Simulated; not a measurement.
# Is the response still linear at 0.35 V/Å? Hf2CS2 MXene under blue phosphorene, AB

The dipole of a slab grows in proportion to a weak field along its normal. Does the weak-field slope carry to a strong field?

Set-up. Plane waves with PAW datasets (the program's set soft_2), PBE-D4; atoms held at their relaxed places, 18 Å of vacuum, dipole correction, cell area 9.88 Å², 18×18 k-points, smearing 0.02585 eV. Without field the slab has no gap over 0.05 eV.

| run | field (V/Å) | dipole (e·Å) |
| --- | --- | --- |
| run 1 | −0.10 | −0.01814 |
| run 2 | 0.00 | 0.04611 |
| run 3 | 0.10 | 0.11034 |
| run 4 | 0.35 | ? |

Q: Estimate the withheld value from the rows shown.

A least-squares line through the 3 rows shown has slope 0.642400 and intercept 0.046103; no row lies more than 0.00001 e·Å off it. A perfect conductor with that slope would be 180.95 × 0.64240 / 9.88 = 11.77 Å thick. At 0.35 it gives 0.642400 × 0.35 + 0.046103 = 0.27094 e·Å, beyond the rows fitted. Rounding and scatter of the rows alone allow about ±0.00002 e·Å there.

The run itself gives 0.27094 e·Å: a miss of 0.00000 e·Å. That is under 1 % of the induced dipole, so the response is still linear.

**Limits.** Ions are held, so this is the electronic response. Of the series that stay linear within 1 %, this collection keeps about one in seven, and it keeps all that bend. With a small gap or none the response hangs on mesh and smearing, which were not varied here. Spin-orbit coupling is left out, which changes the bands of elements this heavy.

Wall times in the study that this comes from, which may hold more runs than are used here (Hf2P2CS2, 7 atoms), all on 4 threads of Arm Neoverse V1, shared host:

| run | level | k-mesh | cutoff | runs | wall time |
| --- | --- | --- | --- | --- | --- |
| cell relaxation | PBE-D4 | 12×12×1 | 420 eV | 1 | 2.8 min |
| SCF, bands and DOS | PBE-D4 | 18×18×1 | 420 eV | 2 | 38 to 41 s each |
| SCF and bands | PBE-D4 | 18×18×1 | 420 eV | 4 | 27 s each |
| relaxation of atoms | PBE-D4 | 12×12×1 | 420 eV | 2 | 24 to 28 s each |
| SCF | LDA | 6×6×1 | 420 eV | 2 | 4.3 s each |
| SCF | PBE | 6×6×1 | 420 eV | 2 | 3.8 to 4 s each |
| SCF | r2SCAN | 6×6×1 | 500 eV | 2 | 8.8 to 8.9 s each |
| SCF | HSE06 | 6×6×1 | 420 eV | 2 | 51 to 52 s each |
